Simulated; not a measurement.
# Changing one interface of W/SiC/NbN, part 2 of 7

The clean W/SiC/NbN junction against two with a changed interface. The lower electrode is W bcc(001), the upper one NbN rock salt(001); the barrier is SiC zinc blende(001) (Si and Si faces). In the first transport cell, after relaxation, the nearest pair of electrode and barrier is W–Si at 2.66 Å, at a slant, at the lower face and N–Si at 3.25 Å, at a slant, at the upper one. Added layers are forced onto the same net, whatever their own spacing. All share a net of side 3.134 Å, which strains the lower electrode by -1.1 %, the upper one by +0.3 % and the barrier by +1.2 %, against typed lattice constants near PBE's. The first steps treat the bulk electrodes alone.

PBE DFT, plane waves, PAW files (the session's first sound run).

So far: Set-up; The strained electrode, 2 atoms, electrode W bcc(001); Layer spacing of the electrode, 4 atoms, electrode NbN rock salt(001).

## 4. Relaxing the interfaces, 21 atoms

System of this step: W/SiC/NbN. The cell holds 21 atoms: 4 W, 5 Si, 4 C, 4 N and 4 Nb. Its edges and angles: a = 3.134 Å, b = 3.134 Å, c = 40.096 Å, α = 90.0°, β = 90.0°, γ = 90.0°. Vacuum lies along c.

Tunnelling depends exponentially on distance, so the interfaces are relaxed first. A short slab in vacuum serves: only the barrier and the layers next to it are taken over, and later cells can add or drop layers in the barrier's middle. The dipole correction removes the field that unlike faces would set up across the vacuum.

input.yaml

```yaml
crystal:
  lattice:
    - [3.134, 0.0, 0.0]
    - [0.0, 3.134, 0.0]
    - [0.0, 0.0, 40.0960167149]
  atoms:
    - { symbol: W, position: [0.5, 0.5, 0.1995210661] }
    - { symbol: W, position: [0.0, 0.0, 0.239365423] }
    - { symbol: W, position: [0.5, 0.5, 0.2792097799] }
    - { symbol: W, position: [0.0, 0.0, 0.3190541367] }
    - { symbol: Si, position: [0.5, 0.5, 0.3609165943] }
    - { symbol: C, position: [0.0, 0.5, 0.3879984508] }
    - { symbol: Si, position: [0.0, 0.0, 0.4150803074] }
    - { symbol: C, position: [0.5, 0.0, 0.4421621639] }
    - { symbol: Si, position: [0.5, 0.5, 0.4692440204] }
    - { symbol: C, position: [0.0, 0.5, 0.4963258769] }
    - { symbol: Si, position: [0.0, 0.0, 0.5234077334] }
    - { symbol: C, position: [0.5, 0.0, 0.55048959] }
    - { symbol: Si, position: [0.5, 0.5, 0.5775714465] }
    - { symbol: "N", position: [0.0, 0.5, 0.6354439012] }
    - { symbol: Nb, position: [0.5, 0.0, 0.6354439012] }
    - { symbol: "N", position: [0.5, 0.0, 0.6904555788] }
    - { symbol: Nb, position: [0.0, 0.5, 0.6904555788] }
    - { symbol: "N", position: [0.0, 0.5, 0.7454672564] }
    - { symbol: Nb, position: [0.5, 0.0, 0.7454672564] }
    - { symbol: "N", position: [0.5, 0.0, 0.8004789339] }
    - { symbol: Nb, position: [0.0, 0.5, 0.8004789339] }
kpoints:
  mp_grid: { grid: [8, 8, 1] }
scf:
  occupations: { method: fermi_dirac, width: 0.1 }
  max_iter: 150
hamiltonian:
  xc: pbe
efield:
  axis: 3
  dipole_correction: true
relax:
  f_tol: 0.04
  max_steps: 60
output:
  forces: true
```

Run with:

```bash
dft run input.yaml --threads 4 --pin off --max-ram 12288MiB --backend cpu --events-out ev --progress --plain --runs-dir out
```

Numbers of over 12 decimals in the logs are rounded to 6 here.

The program printed:

```text
[...]
Crystal: 21 atoms, lattice volume = 393.821 Å³
Basis set: ecut = 420 eV, 7751 PW (Γ), exchange–correlation on 48×48×540 points (8 copies of the dense FFT grid, shifted against one another)
Bands: 103, of which v1, the nominal top of the filled ones, is band 82 counted from 1 (81 counted from 0)
Symmetry: 4 space group operations
[...]
k-points: 25 of 64
[...]
SCF iter   1: F=—  HF=-65469.676356 eV  |F-HF|=—  |Δ(HF+E_count)|=         —  Δρ=1.20e-2  dr2=5.39e1  ethr=1.77e-3  p=0.029 e·Å  D=1.34e-2 V/Å  ΔV_dip=-0.54 eV  dr2_dipole=7.58e1  V_vac-E_F(+/−)=3.61/4.14 eV  ⟨swp⟩=9.0  Hψ=13248  notcnv=0
efield: sawtooth ramp at fractional position 0.9500 (placed from the atoms, in the widest stretch of the axis that holds none; the zero of the levels goes with the place), width 0.1000; the density the first Hamiltonian is built on has a dipole p = 0.029 e·Å; the dipole correction subtracts the counter field D = 1.34e-2 V/Å, which shifts the + side's vacuum level by -0.54 eV against the − side's; the planar-averaged density in the ramp window peaks in size at 1.1e-4 e/Å³
[...]
SCF iter   2: F=—  HF=-65469.411492 eV  |F-HF|=—  |Δ(HF+E_count)|=   2.65e-1  Δρ=4.43e-3  dr2=2.73e0  ethr=1.77e-3  p=0.073 e·Å  D=3.36e-2 V/Å  ΔV_dip=-1.35 eV  dr2_dipole=4.32e0  V_vac-E_F(+/−)=2.93/4.28 eV  ⟨swp⟩=2.8  Hψ=3410  notcnv=0  defer=1
[...]
SCF iter   6: F=-65469.390641 eV  HF=-65469.390649 eV  |F-HF|=8.31e-6  |Δ(HF+E_count)|=   1.88e-5  Δρ=2.70e-5  dr2=7.73e-6  ethr=2.44e-8  p=0.063 e·Å  D=2.91e-2 V/Å  ΔV_dip=-1.17 eV  dr2_dipole=3.82e-6  V_vac-E_F(+/−)=3.09/4.26 eV  ⟨swp⟩=3.9  Hψ=10998  notcnv=0
WARN: efield: at this solve's end the planar-averaged density reaches 3.00e-5 e/Å³ inside the ramp window [0.9251, 0.0749] (bound 1e-5 e/Å³); the window's nearer edge stands 5.00 Å from this solve's nearest atom along the axis. Its work functions, free energy, forces, stress, dipole, levels and responses can be off, and this figure does not tell by how much. A short vacuum, a low `basis.ecutwfc` or `basis.ecutrho_ratio` and negative occupations (`scf.occupations.method`) can put density there. See the manual's quickstart, § The vacuum guard
SCF 1 converged in 6 iterations: F = -65469.390641 eV  dr2 = 7.73e-6
[...]
relax step   1: F+E_penalty+E_count = -65469.39064109 eV  Δ(F+E_penalty+E_count) = +0.000e0 eV  max|allowed force component| = 2.385e0 eV/Å  Δτ_max = 0.0000 Å  (6 SCF iters, dr2 threshold 4.00e-5 eV, accepted)
[...]
SCF iter   1: F=—  HF=-65470.329333 eV  |F-HF|=—  |Δ(HF+E_count)|=         —  Δρ=1.32e-2  dr2=5.24e0  ethr=3.10e-3  p=0.063 e·Å  D=2.91e-2 V/Å  ΔV_dip=-1.17 eV  dr2_dipole=1.68e0  V_vac-E_F(+/−)=3.15/4.32 eV  ⟨swp⟩=6.0  Hψ=7295  notcnv=0  defer=1
efield: sawtooth ramp at fractional position 0.9500 (handed on by an earlier solve), width 0.1000; the density the first Hamiltonian is built on has a dipole p = 0.063 e·Å; the dipole correction subtracts the counter field D = 2.91e-2 V/Å, which shifts the + side's vacuum level by -1.17 eV against the − side's; the planar-averaged density in the ramp window peaks in size at 2.4e-5 e/Å³
[...]
SCF iter   2: F=—  HF=-65470.221381 eV  |F-HF|=—  |Δ(HF+E_count)|=   1.08e-1  Δρ=7.17e-3  dr2=1.88e0  ethr=3.10e-3  p=0.051 e·Å  D=2.34e-2 V/Å  ΔV_dip=-0.94 eV  dr2_dipole=1.23e0  V_vac-E_F(+/−)=3.06/4.00 eV  ⟨swp⟩=2.7  Hψ=3727  notcnv=0  defer=8
[...]
SCF iter   6: F=-65470.131819 eV  HF=-65470.131824 eV  |F-HF|=4.94e-6  |Δ(HF+E_count)|=   3.57e-5  Δρ=5.01e-5  dr2=1.76e-5  ethr=6.10e-8  p=0.063 e·Å  D=2.90e-2 V/Å  ΔV_dip=-1.16 eV  dr2_dipole=1.72e-7  V_vac-E_F(+/−)=2.94/4.10 eV  ⟨swp⟩=3.7  Hψ=10695  notcnv=0
[...]
SCF 2 converged in 6 iterations: F = -65470.131819 eV  dr2 = 1.76e-5
[...]
relax step   2: F+E_penalty+E_count = -65470.13181871 eV  Δ(F+E_penalty+E_count) = -7.412e-1 eV  max|allowed force component| = 2.188e0 eV/Å  Δτ_max = 0.1941 Å  (6 SCF iters, dr2 threshold 1.00e-4 eV, accepted)
SCF iter   1: F=—  HF=-65470.832889 eV  |F-HF|=—  |Δ(HF+E_count)|=         —  Δρ=1.75e-2  dr2=6.11e0  ethr=3.10e-3  p=0.063 e·Å  D=2.90e-2 V/Å  ΔV_dip=-1.16 eV  dr2_dipole=4.31e0  V_vac-E_F(+/−)=2.89/4.06 eV  ⟨swp⟩=6.0  Hψ=7434  notcnv=0  defer=3
[...]
SCF iter   6: F=-65470.459322 eV  HF=-65470.459345 eV  |F-HF|=2.34e-5  |Δ(HF+E_count)|=   8.38e-6  Δρ=4.59e-5  dr2=2.29e-5  ethr=6.10e-8  p=0.054 e·Å  D=2.48e-2 V/Å  ΔV_dip=-0.99 eV  dr2_dipole=1.27e-5  V_vac-E_F(+/−)=3.09/4.08 eV  ⟨swp⟩=3.6  Hψ=10606  notcnv=0
[...]
SCF 3 converged in 6 iterations: F = -65470.459322 eV  dr2 = 2.29e-5
relax step   3: F+E_penalty+E_count = -65470.45932204 eV  Δ(F+E_penalty+E_count) = -3.275e-1 eV  max|allowed force component| = 5.085e-1 eV/Å  Δτ_max = 0.1942 Å  (6 SCF iters, dr2 threshold 1.00e-4 eV, accepted)
[... from here on, the SCF cycles and remarks between the steps are left out ...]
relax step   4: F+E_penalty+E_count = -65470.49531328 eV  Δ(F+E_penalty+E_count) = -3.599e-2 eV  max|allowed force component| = 1.554e-1 eV/Å  Δτ_max = 0.1088 Å  (7 SCF iters, dr2 threshold 1.62e-5 eV, accepted)
relax step   5: F+E_penalty+E_count = -65470.50218594 eV  Δ(F+E_penalty+E_count) = -6.873e-3 eV  max|allowed force component| = 9.764e-2 eV/Å  Δτ_max = 0.0287 Å  (8 SCF iters, accepted)
relax step   6: F+E_penalty+E_count = -65470.51402146 eV  Δ(F+E_penalty+E_count) = -1.184e-2 eV  max|allowed force component| = 1.318e-1 eV/Å  Δτ_max = 0.0460 Å  (8 SCF iters, accepted)
relax step   7: F+E_penalty+E_count = -65470.52126753 eV  Δ(F+E_penalty+E_count) = -7.246e-3 eV  max|allowed force component| = 1.266e-1 eV/Å  Δτ_max = 0.0268 Å  (6 SCF iters, dr2 threshold 6.85e-6 eV, accepted)
relax step   8: F+E_penalty+E_count = -65470.41404217 eV  Δ(F+E_penalty+E_count) = +1.072e-1 eV  max|allowed force component| = 9.830e-1 eV/Å  Δτ_max = 0.1945 Å  (6 SCF iters, dr2 threshold 1.48e-5 eV, rejected (line search))
relax step   9: F+E_penalty+E_count = -65470.53005813 eV  Δ(F+E_penalty+E_count) = -8.791e-3 eV  max|allowed force component| = 1.306e-1 eV/Å  Δτ_max = 0.0470 Å  (9 SCF iters, accepted)
relax step  10: F+E_penalty+E_count = -65470.53033845 eV  Δ(F+E_penalty+E_count) = -2.803e-4 eV  max|allowed force component| = 1.289e-1 eV/Å  Δτ_max = 0.0738 Å  (6 SCF iters, dr2 threshold 1.57e-5 eV, accepted)
relax step  11: F+E_penalty+E_count = -65470.53536463 eV  Δ(F+E_penalty+E_count) = -5.026e-3 eV  max|allowed force component| = 1.591e-2 eV/Å  Δτ_max = 0.0275 Å  (5 SCF iters, dr2 threshold 1.62e-5 eV, accepted)
[...]
SCF iter   4: F=-65470.535366 eV  HF=-65470.535366 eV  |F-HF|=3.22e-9  |Δ(HF+E_count)|=   1.97e-8  Δρ=6.73e-7  dr2=5.40e-9  ethr=6.10e-11  p=0.049 e·Å  D=2.27e-2 V/Å  ΔV_dip=-0.91 eV  dr2_dipole=4.32e-10  V_vac-E_F(+/−)=3.17/4.08 eV  ⟨swp⟩=2.9  Hψ=9660  notcnv=0
[...]
SCF 12 converged in 4 iterations: F = -65470.535366 eV  dr2 = 5.40e-9
relax step  12: F+E_penalty+E_count = -65470.53536643 eV  Δ(F+E_penalty+E_count) = -1.805e-6 eV  max|allowed force component| = 1.575e-2 eV/Å  Δτ_max = 0.0000 Å  (4 SCF iters, accepted)
SCF converged after 4 iterations
Free energy (F): -65470.535366 eV
[...]
Internal energy: -65470.265791 eV  (E = F + TS)
E sigma→0 (E₀):  -65470.400579 eV
Entropy (-TS):   -0.269576 eV (-12.837 meV/atom)
Fermi energy:    9.272830 eV
Dipole field:    D = 0.022638 V/Å  (p = 0.049270 e·Å, saw-weighted, corrected)
Work function:   Φ+ = 3.1738 eV   Φ− = 4.0814 eV
Levels:          The Fermi level and band energies are counted from a zero that moves with the ramp; work functions are not
Vacuum region:   at the solve's end the planar-averaged density reaches 1.81e-5 e/Å³ inside the ramp window [0.9251, 0.0749] (bound 1e-5 e/Å³)
[...]
--- Forces (eV/Å), atoms counted from 1 ---
  atom   1  W      0.00000000     0.00000000    -0.00011777
  atom   2  W      0.00000000     0.00000000     0.00114431
  atom   3  W      0.00000000     0.00000000    -0.00109249
  atom   4  W      0.00000000     0.00000000     0.00162322
  atom   5  Si     0.00000000     0.00000000     0.00171676
  atom   6  C      0.00000000     0.00000000    -0.00631718
  atom   7  Si     0.00000000     0.00000000     0.00459617
  atom   8  C      0.00000000     0.00000000    -0.00279863
  atom   9  Si     0.00000000     0.00000000    -0.00141782
  atom  10  C      0.00000000     0.00000000     0.00236180
  atom  11  Si     0.00000000     0.00000000    -0.00057276
  atom  12  C      0.00000000     0.00000000     0.01575031
  atom  13  Si     0.00000000     0.00000000    -0.01406260
  atom  14  N      0.00000000     0.00000000     0.00394457
  atom  15  Nb     0.00000000     0.00000000    -0.00355323
  atom  16  N      0.00000000     0.00000000     0.00936137
  atom  17  Nb     0.00000000     0.00000000     0.00272828
  atom  18  N      0.00000000     0.00000000    -0.00257209
  atom  19  Nb     0.00000000     0.00000000    -0.00826606
  atom  20  N      0.00000000     0.00000000    -0.00293895
  atom  21  Nb     0.00000000     0.00000000     0.00049565
  max |Σ_I F_I| component: 1.29e-5 eV/Å
--- Relaxed structure (12 steps of the walk, 11 accepted, 0 SCFs on fresh bases) ---
  F+E_penalty+E_count = -65470.53536643 eV   max|allowed force component| = 1.575e-2 eV/Å
  atoms:
    - { symbol: W, position: [0.5, 0.5, 0.200053] }
    - { symbol: W, position: [0.0, 0.0, 0.235331] }
    - { symbol: W, position: [0.5, 0.5, 0.276810] }
    - { symbol: W, position: [0.0, 0.0, 0.315093] }
    - { symbol: Si, position: [0.5, 0.5, 0.351962] }
    - { symbol: C, position: [0.0, 0.5, 0.381473] }
    - { symbol: Si, position: [0.0, 0.0, 0.408750] }
    - { symbol: C, position: [0.5, 0.0, 0.435492] }
    - { symbol: Si, position: [0.5, 0.5, 0.462781] }
    - { symbol: C, position: [0.0, 0.5, 0.489631] }
    - { symbol: Si, position: [0.0, 0.0, 0.516909] }
    - { symbol: C, position: [0.5, 0.0, 0.543573] }
    - { symbol: Si, position: [0.5, 0.5, 0.571623] }
    - { symbol: N, position: [0.0, 0.5, 0.642738] }
    - { symbol: Nb, position: [0.5, 0.0, 0.643835] }
    - { symbol: N, position: [0.5, 0.0, 0.699903] }
    - { symbol: Nb, position: [0.0, 0.5, 0.695880] }
    - { symbol: N, position: [0.0, 0.5, 0.753873] }
    - { symbol: Nb, position: [0.5, 0.0, 0.757207] }
    - { symbol: N, position: [0.5, 0.0, 0.814637] }
    - { symbol: Nb, position: [0.0, 0.5, 0.806485] }
```

Wall time 4.9 min (4 threads of Arm Neoverse V1, shared host); peak memory 1.7 GiB; 19 min of CPU time.

Step by step:

```tsv
step	energy less that of the first step (eV)	largest force component (eV/Å)
1	0.0000	2.3848
2	-0.7412	2.1884
3	-1.0687	0.5085
4	-1.1047	0.1554
5	-1.1115	0.0976
6	-1.1234	0.1318
7	-1.1306	0.1266
8	-1.0234	0.9830
9	-1.1394	0.1306
10	-1.1397	0.1289
11	-1.1447	0.0159
12	-1.1447	0.0158
```

Relaxation step 8 was tried and not accepted.

Forces are held to the 4 operations that the run works with; a distortion that breaks them can't arise in this run.

The atoms that moved most (Å):

```tsv
atom	dx	dy	dz	length
N20	0.000	0.000	0.568	0.568
Nb19	0.000	0.000	0.471	0.471
N16	0.000	0.000	0.379	0.379
Si5	0.000	0.000	-0.359	0.359
N18	0.000	0.000	0.337	0.337
Nb15	0.000	0.000	0.336	0.336
N14	0.000	0.000	0.292	0.292
C12	0.000	0.000	-0.277	0.277
```

The relaxed structure:

```cif
data_structure
_symmetry_space_group_name_H-M 'P 1'
_symmetry_Int_Tables_number 1
_cell_length_a 3.1340
_cell_length_b 3.1340
_cell_length_c 40.0960
_cell_angle_alpha 90.000
_cell_angle_beta 90.000
_cell_angle_gamma 90.000
_cell_volume 393.82
loop_
_atom_site_label
_atom_site_type_symbol
_atom_site_fract_x
_atom_site_fract_y
_atom_site_fract_z
_atom_site_occupancy
W1 W 0.50000 0.50000 0.20005 1
W2 W 0.00000 0.00000 0.23533 1
W3 W 0.50000 0.50000 0.27681 1
W4 W 0.00000 0.00000 0.31509 1
Si5 Si 0.50000 0.50000 0.35196 1
C6 C 0.00000 0.50000 0.38147 1
Si7 Si 0.00000 0.00000 0.40875 1
C8 C 0.50000 0.00000 0.43549 1
Si9 Si 0.50000 0.50000 0.46278 1
C10 C 0.00000 0.50000 0.48963 1
Si11 Si 0.00000 0.00000 0.51691 1
C12 C 0.50000 0.00000 0.54357 1
Si13 Si 0.50000 0.50000 0.57162 1
N14 N 0.00000 0.50000 0.64274 1
Nb15 Nb 0.50000 0.00000 0.64383 1
N16 N 0.50000 0.00000 0.69990 1
Nb17 Nb 0.00000 0.50000 0.69588 1
N18 N 0.00000 0.50000 0.75387 1
Nb19 Nb 0.50000 0.00000 0.75721 1
N20 N 0.50000 0.00000 0.81464 1
Nb21 Nb 0.00000 0.50000 0.80649 1
```

Numbers from this step:

```
free energy  : -65470.5354 eV
Fermi energy : 9.273 eV
```

The largest force component on a free atom ends at 0.016 eV/Å. At one or more of this run's solves the program warned of density in the dipole ramp over its bound, where dipole, forces and levels can be off.

(Continued in part 3 of 7.)

[Logs are printed without paths, hosts, clocks, repeated set-up lines and the standing remarks that a program may print on its own settings, such as how far it seeks lower states.]

[Hosts, paths, dates, database ids (printed as entryN), source tags and the programs' standing remarks are cut or masked in the printed files.]
